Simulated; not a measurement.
Computed results, one entry a study.

## Core levels in a random alloy: Zr15Sn (Sn on 6 % of the Zr sites, one arrangement)

The structure is orthorhombic, space group Fmm2 (No. 42). The conventional cell has a = 10.323 Å, b = 12.915 Å, c = 11.164 Å, α = 90.00°, β = 90.00°, γ = 90.00°. Zr has 1 Sn at 3.12 Å and 11 Zr at 3.15 to 3.28 Å nearest. Zr has 11 Zr at 3.15 to 3.28 Å and 1 Sn at 3.16 Å nearest. Nearest to Zr lie 12 Zr at 3.15 to 3.27 Å. Nearest to Zr lie 11 Zr at 3.13 to 3.26 Å and 1 Sn at 3.19 Å. Zr has 11 Zr at 3.15 to 3.27 Å and 1 Sn at 3.22 Å nearest. Zr has 11 Zr at 3.17 to 3.27 Å and 1 Sn at 3.19 Å nearest. It derives from Zr. Farther neighbours are not listed.

```yaml
method: DFT, r2SCAN, plane-wave PAW, default files, scalar-relativistic
program: unnamed code
settings_of_one_run: cutoff 500 eV, 4×4×4 k-mesh, Fermi-Dirac occupations, smearing width 0.08 eV, photon energies (21.2, 40.8, 400, 1486.7, 8047.8) eV, gaussian fwhm 0.6 eV, lorentzian fwhm at zero 0.2 eV, lorentzian slope 0.03 eV per eV, sample temperature 300 K, light unpolarised, analyser angle 54.7 deg from the beam (unpolarised) or the polarisation (linear), emission gaussian fwhm 0.8 eV, DOS method Gaussian, paw, PAW set soft 2
cost: 3 runs, 15 min in all on 4 threads of Arm Neoverse V1, shared host (the runs of this entry)
notes: At 1486.7 eV the valence spectrum has its highest listed peak within 13 eV at 0.9 eV (Zr 4d), and the deeper Zr 4p line at 27.7 eV is higher still (without the spin–orbit splitting that a measurement shows). Spin–orbit coupling is left out, which matters for the heavy atoms here.
spread_of_the_zr_level_over_the_listed_sites: 0.08 eV
strongest_listed_peak_within_13_ev_of_the_zero_at_1486p7_ev: 0.9 eV binding, mostly Zr 4d
strongest_listed_peak_within_13_ev_of_the_zero_at_21p2_ev: 0.8 eV binding, mostly Zr 4d
zr_4d_centre_of_the_filled_part: -2.01 eV (3.1 states an atom)
```

Over the listed sites the core levels spread as follows: Zr 0.08 eV. At 21.2 eV the valence spectrum has its highest listed peak within 10.8 eV at 0.8 eV (Zr 4d).

[Logs are printed without paths, hosts, clocks, repeated set-up lines and the standing remarks that a program may print on its own settings, such as how far it seeks lower states.]

[Hosts, paths, dates, database ids (printed as entryN), source tags and the programs' standing remarks are cut or masked in the printed files.]

[Maps of the electrostatic potential energy from the program leave out the sawtooth potential of an applied field or a dipole correction, so their vacuum need not be flat; work functions include it.]
